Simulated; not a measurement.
Entries from a set of simulations; values are calculated unless marked as measured.

**Structural relaxation of random alloy of the zinc-blende GaP-GaAs line, x = 0.375 (64 atoms)**

The cell holds 64 atoms: 32 Ga, 20 P and 12 As. Cell: a = 11.200 Å, b = 11.200 Å, c = 11.200 Å, α = 90.0°, β = 90.0°, γ = 90.0°. It derives from GaP (zinc-blende GaP-GaAs) and GaAs, repeated 2×2×2. zinc-blende GaP-GaAs: 64 atoms, 12 of 32 P sites given to As at random, cell and internal coordinates interpolated linearly between the end members (Vegard's rule), displaced by a Gaussian of 0.02 Å. Lattice constants are starting values near those of PBE; then relaxed.

* method: Kohn-Sham DFT, PBE, PAW (set soft_2), plane waves (and 3 further levels or steps)
* program: unnamed code
* settings of one run: cutoff 420 eV, 1×1×1 k-mesh, Fermi-Dirac occupations, smearing width 0.025 eV, threads 4, repeats 1×1×1, PAW set soft 2
* cost: 7 runs, 14 min in all on 4 threads of Arm Neoverse V2, shared host (the runs of this entry)
* notes: One k-point samples the zone, so gaps and level spacings can miss the band edges. Between filled and empty levels lie 0.957 eV (at Γ alone); a semilocal functional tends to put such gaps too low. The host structure and its lattice constant were typed by rule, without a check against the phase diagram. Only the Γ point is sampled in the main run, in a cell whose shortest periodic width is 11 Å.
* energy change in the relaxation: -15.72 meV/atom
* r.m.s. displacement: 0.059 Å
* largest displacement: 0.108 Å
* free energy per atom: -3038.4960 eV/atom
* density: 4.432 g/cm³
* pressure: -0.003138 GPa
* r.m.s. force component: 0.00077 eV/Å
* spacing of highest filled and lowest empty level: 0.9565 eV
* wall time of the 7 DFT runs: 14 min

Relaxation lowers the energy by 15.7 meV/atom and moves atoms by 0.059 Å r.m.s.; the r.m.s. force component goes from 0.35 to 7.7e-4 eV/Å. Displacements are taken in the final cell, so they leave out its strain. By the final cutoffs no bond was broken or made. The cell grew by 0.0 % in volume.

[Hosts, paths, dates, database ids (printed as entryN), source tags and the programs' standing remarks are cut or masked in the printed files.]
